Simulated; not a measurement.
# What SnPb (model cell, started as NiAs type) distorts into, part 2 of 2

Wanted: the energy along a soft mode of SnPb (model cell, started as NiAs type) and the structure at the end.

DFT LDA, scalar-relativistic, plane waves, PAW; PAW set soft_1.

So far, highest frequency on the path or at a solved wavevector (cm⁻¹): step 2 (phonons on a q mesh) 118. Also lowest frequency on the path (cm⁻¹): step 2 -25.1.

The structure was built from a prototype and need not be the compound's stable phase.

### Step 4. The mode frozen in, largest atomic shift 0.32 Å

The atoms are moved along the unstable eigenvector, the largest shift by 0.32 Å, with the cell fixed.

input.yaml reads:

```yaml
crystal:
  lattice:
    - [6.1592154009, 3.5560188607, 0.0]
    - [5.0308e-06, 7.1120464349, 0.0]
    - [0.0, 0.0, 8.0239322139]
  atoms:
    - { symbol: Pb, position: [0.3333333333, 0.3333333333, 7.557e-07] }
    - { symbol: Pb, position: [0.6666674645, 0.6666658688, -0.03872205] }
    - { symbol: Pb, position: [-7.978e-07, 1.0000007978, 0.038722699] }
    - { symbol: Pb, position: [0.3333333333, 0.3333333333, 0.4999992443] }
    - { symbol: Pb, position: [0.6666674645, 0.6666658688, 0.53872205] }
    - { symbol: Pb, position: [-7.978e-07, 1.0000007978, 0.461277301] }
    - { symbol: Sn, position: [0.974025515, 0.3852862879, 0.25] }
    - { symbol: Sn, position: [0.3852862878, 0.6406908756, 0.25] }
    - { symbol: Sn, position: [0.6406900818, -0.0259781058, 0.25] }
    - { symbol: Sn, position: [0.2813803789, 0.025977312, 0.75] }
    - { symbol: Sn, position: [0.6926424577, 0.2813803788, 0.75] }
    - { symbol: Sn, position: [1.0259752788, 0.6926460784, 0.75] }
kpoints:
  mp_grid: { grid: [6, 6, 6] }
hamiltonian:
  xc: lda
  pseudopotentials: { kind: paw, paw: { folder: soft_1 }, xc_functional: pbe }
scf:
  occupations: { method: methfessel_paxton, width: 0.2 }
output:
  forces: true
  stress: true
  eigenvalues: true
```

Run with:

```
> dft run input.yaml --threads 4 --pin off --max-ram 10240MiB --backend cpu --events-out ev --progress --plain --runs-dir out
```

Numbers of over 12 decimals in the logs are rounded to 6 here.

The log of the run:

```text
[...]
k-point 0: bands = [... 80 lower, 7.9247, 8.0044, 9.0439, 11.1824, 11.1824, 12.3985, 12.6321, 12.7936, ... 13 higher]
  k-point 1: bands = [... 80 lower, 8.6836, 8.6836, 9.8296, 11.0618, 11.2483, 11.2483, 11.4054, 12.5513, ... 13 higher]
  k-point 2: bands = [... 80 lower, 9.6249, 9.6249, 9.6562, 9.9894, 10.8647, 11.4347, 11.4347, 12.0470, ... 13 higher]
  k-point 31: bands = [... 80 lower, 10.0126, 10.0126, 10.1276, 10.1276, 10.2220, 10.2220, 10.2267, 10.2267, ... 13 higher]
[key lines of the parts left out:]
SCF converged after 9 iterations
Free energy (F): -104900.888072 eV
Fermi energy:    10.245835 eV
P = ⅓ Tr σ = -0.1936 GPa (-1.936 kbar)
```

Wall time 19 s (4 threads of Arm Neoverse V1, shared host); peak memory 1.4 GiB; 73 s of CPU time.

This step gave:

- pressure: -0.1936 GPa
- energy from the undistorted cell: -9.8 meV/atom

The energy, extrapolated to zero smearing, is -9.80 meV/atom against the undistorted cell.

The run ends at a pressure of -0.19 GPa, with forces up to 0.085 eV/Å.

### Step 5. Energy along the mode, all amplitudes (two of the runs are shown above)

An imaginary frequency means negative curvature, so the energy should fall and then rise again as anharmonic terms take over.

Numbers from this step:

```yaml
depth_at_the_lowest_point_sampled: 9.8 meV/atom
largest_atomic_shift_at_that_point: 0.32 Å
```

The energy from the parent by largest atomic shift:

| largest atomic shift (Å) | energy from the parent (meV/atom) |
| --- | --- |
| 0.000 | 0 |
| 0.040 | -0.228 |
| 0.080 | -0.897 |
| 0.140 | -2.62 |
| 0.220 | -5.82 |
| 0.320 | -9.8 |
| 0.450 | -9.59 |
| 0.600 | 19.8 |

Displacement at unit largest shift by atom:

```
atom  x (Å)  y (Å)  z (Å)  size
 Pb1   0.00   0.00   0.00  0.00
 Pb2   0.00   0.00  -0.97  0.97
 Pb3   0.00   0.00   0.97  0.97
 Pb4   0.00   0.00   0.00  0.00
 Pb5   0.00   0.00   0.97  0.97
 Pb6   0.00   0.00  -0.97  0.97
 Sn7  -0.50   0.87   0.00  1.00
 Sn8   1.00   0.00   0.00  1.00
 Sn9  -0.50  -0.87   0.00  1.00
Sn10  -1.00   0.00   0.00  1.00
Sn11   0.50  -0.87   0.00  1.00
Sn12   0.50   0.87   0.00  1.00
```

The lowest of the steps tried is at 0.32 Å, 9.8 meV/atom below the parent; the bottom of the well need not coincide with a step.

### Step 6. Relaxing from the distorted cell

Starting from the lowest point found, all atoms and the cell are let go, so that strain and other modes of the same symmetry can join in.

Changes to input.yaml since step 4:

```diff
@@ -29 +29,6 @@
   eigenvalues: true
+relax:
+  adjacent_minimum: "off"
+  f_tol: 0.002
+  max_steps: 120
+  cell: { stress_tol: 0.03 }
```

The log of the run:

```text
[...]
Crystal: 12 atoms, lattice volume = 351.485 Å³
Basis set: ecut = 420 eV, 6897 PW (Γ)
Bands: 101, of which v1, the nominal top of the filled ones, is band 84 counted from 1 (83 counted from 0)
Symmetry: 12 space group operations
[...]
k-points: 32 of 216
[...]
SCF iter   1: F=—  HF=-104902.429786 eV  |F-HF|=—  |Δ(HF+E_count)|=         —  Δρ=2.21e-2  dr2=4.05e0  ethr=3.10e-3  ⟨swp⟩=7.4  Hψ=14270  notcnv=0
[...]
SCF iter   9: F=-104900.888072 eV  HF=-104900.888072 eV  |F-HF|=4.35e-9  |Δ(HF+E_count)|=   1.29e-8  S|Δr|=    0.00e0  Δρ=1.33e-6  dr2=9.82e-9  ethr=5.95e-11  ⟨swp⟩=4.0  Hψ=9955  notcnv=0
SCF 1 converged in 9 iterations: F = -104900.888072 eV  dr2 = 9.82e-9
[...]
relax step   1: F+E_penalty+E_count = -104900.88807201 eV  Δ(F+E_penalty+E_count) = +0.000e0 eV  max|allowed force component| = 8.372e-2 eV/Å  Δτ_max = 0.0000 Å  P = -0.194 GPa  Ω = 351.485 Å³  (9 SCF iters, dr2 threshold 1.00e-7 eV, accepted)
Crystal: 12 atoms, lattice volume = 347.035 Å³
Basis set: ecut = 420 eV, 6777 PW (Γ)
[...]
SCF iter   6: F=-104900.963627 eV  HF=-104900.963627 eV  |F-HF|=4.14e-8  |Δ(HF+E_count)|=   2.89e-7  S|Δr|=    0.00e0  Δρ=5.26e-6  dr2=1.60e-7  ethr=7.14e-10  ⟨swp⟩=8.0  Hψ=13321  notcnv=0
SCF 2 converged in 6 iterations: F = -104900.963627 eV  dr2 = 1.60e-7
[...]
relax step   2: F+E_penalty+E_count = -104900.96362682 eV  Δ(F+E_penalty+E_count) = -7.555e-2 eV  max|allowed force component| = 1.325e-1 eV/Å  Δτ_max = 0.0297 Å  P = +0.143 GPa  Ω = 347.035 Å³  energy of the carried Pulay correction = +5.098e-4 eV  (6 SCF iters, dr2 threshold 1.20e-6 eV, accepted)
Crystal: 12 atoms, lattice volume = 341.208 Å³
Basis set: ecut = 420 eV, 6749 PW (Γ)
[...]
SCF iter   7: F=-104901.260730 eV  HF=-104901.260730 eV  |F-HF|=1.34e-7  |Δ(HF+E_count)|=   7.84e-7  S|Δr|=    0.00e0  Δρ=9.44e-6  dr2=3.25e-7  ethr=7.14e-10  ⟨swp⟩=9.2  Hψ=14996  notcnv=0
SCF 3 converged in 7 iterations: F = -104901.260730 eV  dr2 = 3.25e-7
relax step   3: F+E_penalty+E_count = -104901.26072979 eV  Δ(F+E_penalty+E_count) = -2.971e-1 eV  max|allowed force component| = 1.729e-1 eV/Å  Δτ_max = 0.1803 Å  P = +0.586 GPa  Ω = 341.208 Å³  energy of the carried Pulay correction = +1.194e-3 eV  (7 SCF iters, dr2 threshold 1.20e-6 eV, accepted)
[... from here on, the SCF cycles and remarks between the steps are left out ...]
relax step   4: F+E_penalty+E_count = -104901.37620627 eV  Δ(F+E_penalty+E_count) = -1.155e-1 eV  max|allowed force component| = 2.410e-1 eV/Å  Δτ_max = 0.1200 Å  P = -0.677 GPa  Ω = 348.380 Å³  energy of the carried Pulay correction = +3.545e-4 eV  (7 SCF iters, dr2 threshold 1.20e-6 eV, accepted)
relax step   5: F+E_penalty+E_count = -104901.07571954 eV  Δ(F+E_penalty+E_count) = +3.005e-1 eV  max|allowed force component| = 1.292e0 eV/Å  Δτ_max = 0.1560 Å  P = +2.287 GPa  Ω = 333.726 Å³  energy of the carried Pulay correction = +2.102e-3 eV  (7 SCF iters, dr2 threshold 1.20e-6 eV, rejected (line search))
relax step   6: F+E_penalty+E_count = -104901.48170772 eV  Δ(F+E_penalty+E_count) = -1.055e-1 eV  max|allowed force component| = 9.482e-2 eV/Å  Δτ_max = 0.0778 Å  P = -0.083 GPa  Ω = 341.817 Å³  energy of the carried Pulay correction = +1.122e-3 eV  (11 SCF iters, accepted)
relax step   7: F+E_penalty+E_count = -104901.53011808 eV  Δ(F+E_penalty+E_count) = -4.841e-2 eV  max|allowed force component| = 3.208e-2 eV/Å  Δτ_max = 0.0051 Å  P = +0.063 GPa  Ω = 339.917 Å³  energy of the carried Pulay correction = +1.348e-3 eV  (5 SCF iters, dr2 threshold 1.20e-6 eV, accepted)
relax step   8: F+E_penalty+E_count = -104901.54847169 eV  Δ(F+E_penalty+E_count) = -1.835e-2 eV  max|allowed force component| = 3.853e-2 eV/Å  Δτ_max = 0.0275 Å  P = -0.210 GPa  Ω = 339.502 Å³  energy of the carried Pulay correction = +1.398e-3 eV  (6 SCF iters, dr2 threshold 7.70e-7 eV, accepted)
relax step   9: F+E_penalty+E_count = -104901.55125122 eV  Δ(F+E_penalty+E_count) = -2.780e-3 eV  max|allowed force component| = 1.775e-2 eV/Å  Δτ_max = 0.0188 Å  P = +0.165 GPa  Ω = 337.121 Å³  energy of the carried Pulay correction = +1.686e-3 eV  (5 SCF iters, dr2 threshold 1.98e-7 eV, accepted)
relax step  10: F+E_penalty+E_count = -104901.55202109 eV  Δ(F+E_penalty+E_count) = -7.699e-4 eV  max|allowed force component| = 1.324e-2 eV/Å  Δτ_max = 0.0110 Å  P = +0.032 GPa  Ω = 337.723 Å³  energy of the carried Pulay correction = +1.613e-3 eV  (6 SCF iters, dr2 threshold 8.75e-8 eV, accepted)
relax step  11: F+E_penalty+E_count = -104901.55246820 eV  Δ(F+E_penalty+E_count) = -4.471e-4 eV  max|allowed force component| = 3.264e-3 eV/Å  Δτ_max = 0.0022 Å  P = -0.002 GPa  Ω = 337.770 Å³  energy of the carried Pulay correction = +1.607e-3 eV  (5 SCF iters, dr2 threshold 2.79e-8 eV, accepted)
relax step  12: F+E_penalty+E_count = -104901.55062081 eV  Δ(F+E_penalty+E_count) = +1.847e-3 eV  max|allowed force component| = 2.873e-2 eV/Å  Δτ_max = 0.0205 Å  P = -0.132 GPa  Ω = 337.125 Å³  energy of the carried Pulay correction = +1.685e-3 eV  (8 SCF iters, dr2 threshold 4.95e-9 eV, rejected (line search))
relax step  13: F+E_penalty+E_count = -104901.55276340 eV  Δ(F+E_penalty+E_count) = -2.952e-4 eV  max|allowed force component| = 5.267e-3 eV/Å  Δτ_max = 0.0050 Å  P = +0.119 GPa  Ω = 336.719 Å³  energy of the carried Pulay correction = +1.734e-3 eV  (9 SCF iters, accepted)
relax step  14: F+E_penalty+E_count = -104901.55338808 eV  Δ(F+E_penalty+E_count) = -6.247e-4 eV  max|allowed force component| = 3.538e-3 eV/Å  Δτ_max = 0.0093 Å  P = -0.003 GPa  Ω = 337.054 Å³  energy of the carried Pulay correction = +1.694e-3 eV  (6 SCF iters, dr2 threshold 7.24e-8 eV, accepted)
relax step  15: F+E_penalty+E_count = -104901.55339230 eV  Δ(F+E_penalty+E_count) = -4.221e-6 eV  max|allowed force component| = 3.106e-3 eV/Å  Δτ_max = 0.0005 Å  P = -0.001 GPa  Ω = 337.045 Å³  energy of the carried Pulay correction = +1.695e-3 eV  (4 SCF iters, dr2 threshold 7.82e-10 eV, accepted)
relax step  16: F+E_penalty+E_count = -104901.55341516 eV  Δ(F+E_penalty+E_count) = -2.286e-5 eV  max|allowed force component| = 8.894e-4 eV/Å  Δτ_max = 0.0013 Å  P = +0.002 GPa  Ω = 336.993 Å³  energy of the carried Pulay correction = +1.701e-3 eV  (6 SCF iters, dr2 threshold 6.03e-10 eV, accepted)
relax step  17: F+E_penalty+E_count = -104901.59423807 eV  Δ(F+E_penalty+E_count) = -4.082e-2 eV  max|allowed force component| = 3.864e-3 eV/Å  Δτ_max = 0.0000 Å  P = +0.237 GPa  Ω = 336.993 Å³  stress off target by 6.96e-1 GPa  SCF on the basis re-selected at this cell (its energy is not comparable with the rows above)  (7 SCF iters)
relax step  18: F+E_penalty+E_count = -104901.59052194 eV  Δ(F+E_penalty+E_count) = +3.716e-3 eV  max|allowed force component| = 9.590e-2 eV/Å  Δτ_max = 0.0755 Å  P = +0.741 GPa  Ω = 331.612 Å³  energy of the carried Pulay correction = +6.687e-4 eV  (6 SCF iters, dr2 threshold 1.20e-6 eV, rejected (line search))
relax step  19: F+E_penalty+E_count = -104901.61361946 eV  Δ(F+E_penalty+E_count) = -1.938e-2 eV  max|allowed force component| = 1.187e-2 eV/Å  Δτ_max = 0.0246 Å  P = -0.061 GPa  Ω = 337.707 Å³  energy of the carried Pulay correction = -8.571e-5 eV  (10 SCF iters, accepted)
relax step  20: F+E_penalty+E_count = -104901.61667307 eV  Δ(F+E_penalty+E_count) = -3.054e-3 eV  max|allowed force component| = 1.171e-2 eV/Å  Δτ_max = 0.0259 Å  P = +0.001 GPa  Ω = 336.538 Å³  energy of the carried Pulay correction = +5.756e-5 eV  (7 SCF iters, dr2 threshold 3.85e-8 eV, accepted)
relax step  21: F+E_penalty+E_count = -104901.61684404 eV  Δ(F+E_penalty+E_count) = -1.710e-4 eV  max|allowed force component| = 4.801e-3 eV/Å  Δτ_max = 0.0044 Å  P = +0.012 GPa  Ω = 336.411 Å³  energy of the carried Pulay correction = +7.323e-5 eV  (5 SCF iters, dr2 threshold 8.57e-9 eV, accepted)
relax step  22: F+E_penalty+E_count = -104901.61682927 eV  Δ(F+E_penalty+E_count) = +1.477e-5 eV  max|allowed force component| = 3.766e-3 eV/Å  Δτ_max = 0.0049 Å  P = -0.038 GPa  Ω = 336.652 Å³  energy of the carried Pulay correction = +4.374e-5 eV  (6 SCF iters, dr2 threshold 1.44e-9 eV, accepted)
relax step  23: F+E_penalty+E_count = -104901.61689977 eV  Δ(F+E_penalty+E_count) = -7.049e-5 eV  max|allowed force component| = 1.412e-4 eV/Å  Δτ_max = 0.0008 Å  P = -0.001 GPa  Ω = 336.404 Å³  energy of the carried Pulay correction = +7.414e-5 eV  (5 SCF iters, dr2 threshold 4.72e-9 eV, accepted)
[...]
SCF iter   5: F=-104901.616951 eV  HF=-104901.616951 eV  |F-HF|=2.91e-11  |Δ(HF+E_count)|=  1.16e-10  S|Δr|=    0.00e0  Δρ=1.00e-7  dr2=2.13e-11  ethr=1.00e-12  ⟨swp⟩=7.2  Hψ=14398  notcnv=0
SCF 24 converged in 5 iterations: F = -104901.616951 eV  dr2 = 2.13e-11
relax step  24: F+E_penalty+E_count = -104901.61695052 eV  Δ(F+E_penalty+E_count) = -5.076e-5 eV  max|allowed force component| = 1.420e-4 eV/Å  Δτ_max = 0.0000 Å  P = -0.002 GPa  Ω = 336.404 Å³  stress off target by 3.93e-3 GPa  SCF on the basis re-selected at this cell (its energy is not comparable with the rows above)  (5 SCF iters)
[...]
SCF converged after 5 iterations
[...]
Free energy (F): -104901.616951 eV
[...]
Internal energy: -104901.623141 eV  (E = F + TS)
E sigma→0 (E₀):  -104901.618498 eV
Entropy (-TS):   0.006191 eV (0.516 meV/atom)
Fermi energy:    11.062308 eV
[...]
--- Forces (eV/Å), atoms counted from 1 ---
  atom   1  Pb     0.00000000     0.00000000    -0.00000000
  atom   2  Pb     0.00000000    -0.00000000     0.00005948
  atom   3  Pb    -0.00000000     0.00000000    -0.00005948
  atom   4  Pb     0.00000000     0.00000000     0.00000000
  atom   5  Pb     0.00000000    -0.00000000    -0.00005948
  atom   6  Pb    -0.00000000     0.00000000     0.00005948
  atom   7  Sn     0.00000318    -0.00014196     0.00000000
  atom   8  Sn    -0.00012454     0.00006823     0.00000000
  atom   9  Sn     0.00012135     0.00007374     0.00000000
  atom  10  Sn     0.00012454    -0.00006823     0.00000000
  atom  11  Sn    -0.00000318     0.00014196     0.00000000
  atom  12  Sn    -0.00012135    -0.00007374     0.00000000
  max |Σ_I F_I| component: 9.24e-18 eV/Å
--- Stress (GPa, compression-positive) ---
       -0.003930       0.000000       0.000000
       -0.000000      -0.003930       0.000000
        0.000000       0.000000       0.001199
  P = ⅓ Tr σ = -0.0022 GPa (-0.022 kbar)
--- Band table (eV; the first three rows and the last of 32) ---
  k-point 0: bands = [... 80 lower, 8.5835, 8.9767, 8.9767, 11.0603, 11.1387, 11.7686, 12.1048, 12.5163, ... 13 higher]
  k-point 1: bands = [... 80 lower, 8.9168, 9.2300, 9.2300, 10.4888, 10.5307, 11.9641, 11.9641, 12.2140, ... 13 higher]
  k-point 2: bands = [... 80 lower, 9.4659, 9.7148, 9.7148, 9.7887, 9.9144, 11.2181, 11.2181, 11.4387, ... 13 higher]
  k-point 31: bands = [... 80 lower, 10.8743, 10.8743, 10.9372, 10.9372, 11.9770, 11.9770, 12.1486, 12.1486, ... 13 higher]
--- Relaxed structure (22 steps of the walk, 19 accepted, 2 SCFs on fresh bases) ---
  F+E_penalty+E_count = -104901.61695052 eV   max|allowed force component| = 1.420e-4 eV/Å   (the final SCF, on the basis selected at the relaxed cell)
  cell:  # Å, volume = 336.4036 Å³
    - [5.395090, 3.114852, 0.0]
    - [4.406642549181912e-6, 6.229711, 0.0]
    - [0.0, 0.0, 10.009082]
  atoms:
    - { symbol: Pb, position: [0.333333, 0.333333, -1.846525931264155e-17] }
    - { symbol: Pb, position: [0.666667, 0.666667, -0.052116] }
    - { symbol: Pb, position: [-1.3137163374558978e-17, 1.000000, 0.052116] }
    - { symbol: Pb, position: [0.333333, 0.333333, 0.500000] }
    - { symbol: Pb, position: [0.666667, 0.666667, 0.552116] }
    - { symbol: Pb, position: [-1.3137163374558978e-17, 1.000000, 0.447884] }
    - { symbol: Sn, position: [0.973996, 0.414524, 0.250000] }
    - { symbol: Sn, position: [0.414524, 0.611480, 0.250000] }
    - { symbol: Sn, position: [0.611480, -0.026004, 0.250000] }
    - { symbol: Sn, position: [0.252143, 0.055186, 0.75] }
    - { symbol: Sn, position: [0.692671, 0.252143, 0.75] }
    - { symbol: Sn, position: [1.055186, 0.692671, 0.75] }
```

Run time: 7.6 min. Hardware: 4 threads; peak memory 1.4 GiB; 30 min of CPU time.

Step by step (22 of 24):

```
step  energy less that of the first step (eV)  largest force component (eV/Å)  pressure (GPa)  volume (Å³)
   1                                   0.0000                          0.0837           -0.19       351.49
   2                                  -0.0756                          0.1325            0.14       347.04
   3                                  -0.3727                          0.1729            0.59       341.21
   4                                  -0.4881                          0.2410           -0.68       348.38
   5                                  -0.1876                          1.2915            2.29       333.73
   6                                  -0.5936                          0.0948           -0.08       341.82
   8                                  -0.6604                          0.0385           -0.21       339.50
   9                                  -0.6632                          0.0177            0.17       337.12
  10                                  -0.6639                          0.0132            0.03       337.72
  11                                  -0.6644                          0.0033            0.00       337.77
  12                                  -0.6625                          0.0287           -0.13       337.13
  13                                  -0.6647                          0.0053            0.12       336.72
  14                                  -0.6653                          0.0035            0.00       337.05
  15                                  -0.6653                          0.0031            0.00       337.04
  16                                  -0.6653                          0.0009            0.00       336.99
 17*                                  -0.7062                          0.0039            0.24       336.99
  19                                  -0.7255                          0.0119           -0.06       337.71
  20                                  -0.7286                          0.0117            0.00       336.54
  21                                  -0.7288                          0.0048            0.01       336.41
  22                                  -0.7288                          0.0038           -0.04       336.65
  23                                  -0.7288                          0.0001            0.00       336.40
 24*                                  -0.7289                          0.0001            0.00       336.40
```

Relaxation steps marked * repeat the geometry before them on a plane-wave basis chosen anew for their cell, so energy and pressure can jump there. Other such steps can lie between the rows shown. Relaxation steps 5, 12, 18 were tried and not accepted.

Forces are held to the 12 operations that the run works with; a distortion that breaks them can't arise in this run.

```csv
cell as run,before,after,change
a (Å),7.112,6.230,-12.4 %
b (Å),7.112,6.230,-12.4 %
c (Å),8.024,10.009,+24.7 %
volume (Å³/atom),29.29,28.03,-4.3 %
```

The atoms that moved most (Å, as changes of fractional coordinates times the final cell):

```csv
atom,dx,dy,dz,length
Sn8,0.158,-0.091,0.000,0.182
Sn12,0.158,0.091,0.000,0.182
Sn10,-0.158,0.091,0.000,0.182
Sn11,0.000,-0.182,0.000,0.182
Sn7,0.000,0.182,0.000,0.182
Sn9,-0.158,-0.091,0.000,0.182
Pb5,0.000,0.000,0.134,0.134
Pb2,0.000,0.000,-0.134,0.134
```

Final coordinates:

```xyz
12
Lattice="5.3951 3.1149 0.0000 0.0000 6.2297 0.0000 0.0000 0.0000 10.0091" Properties=species:S:1:pos:R:3 pbc="T T T"
Pb    1.7984    3.1149    0.0000
Pb    3.5967    6.2297   -0.5216
Pb    0.0000    6.2297    0.5216
Pb    1.7984    3.1149    5.0045
Pb    3.5967    6.2297    5.5262
Pb    0.0000    6.2297    4.4829
Sn    5.2548    5.6162    2.5023
Sn    2.2364    5.1005    2.5023
Sn    3.2990    1.7427    2.5023
Sn    1.3603    1.1292    7.5068
Sn    3.7370    3.7283    7.5068
Sn    5.6928    7.6019    7.5068
```

This step gave:

- pressure: -0.002220 GPa
- volume per atom: 28.03 Å³

The distorted start has space group P6_3/m; the relaxation ends in P6_3/m.

### Step 7. Results

```json
{"unstable mode of the parent": "q = (0.333, 0.333, 0), 25i cm⁻¹", "depth at the lowest point sampled": "9.8 meV/atom", "largest atomic shift at that point": "0.32 Å", "space group reached (within 0.01 Å)": "P6_3/m", "energy gained over the parent (first relaxation, on the mesh of the frozen mode)": "70.6 meV/atom", "volume per atom, phase reached": "28.0 Å³"}
```

In words: Along this mode the structure falls into P6_3/m, 70.6 meV/atom below the parent. At the parent's cell the well is 9.8 meV/atom deep on the steps tried, with its lowest point at a shift of 0.32 Å. Relaxing atoms and cell changes the gain by +60.80 meV/atom against the lowest step (energies at zero smearing). Most of the total comes from this relaxation. The modes of the phase reached were not computed on this path. Each path keeps the symmetry of its pattern, so a lower phase may lie along a pattern not tried. With no gap, or one that is small against the smearing, the frequencies hang on the k mesh and the smearing, most of all near Kohn anomalies. Spin-orbit coupling is left out, which can matter for the heavy elements here. The PAW files were made for PBE and serve the other functionals too. The starting cell was built on a prototype and not taken from a measurement, so the phase need not exist.

[Logs are printed without paths, hosts, clocks, repeated set-up lines and the standing remarks that a program may print on its own settings, such as how far it seeks lower states.]

[Hosts, paths, dates, database ids (printed as entryN), source tags and the programs' standing remarks are cut or masked in the printed files.]
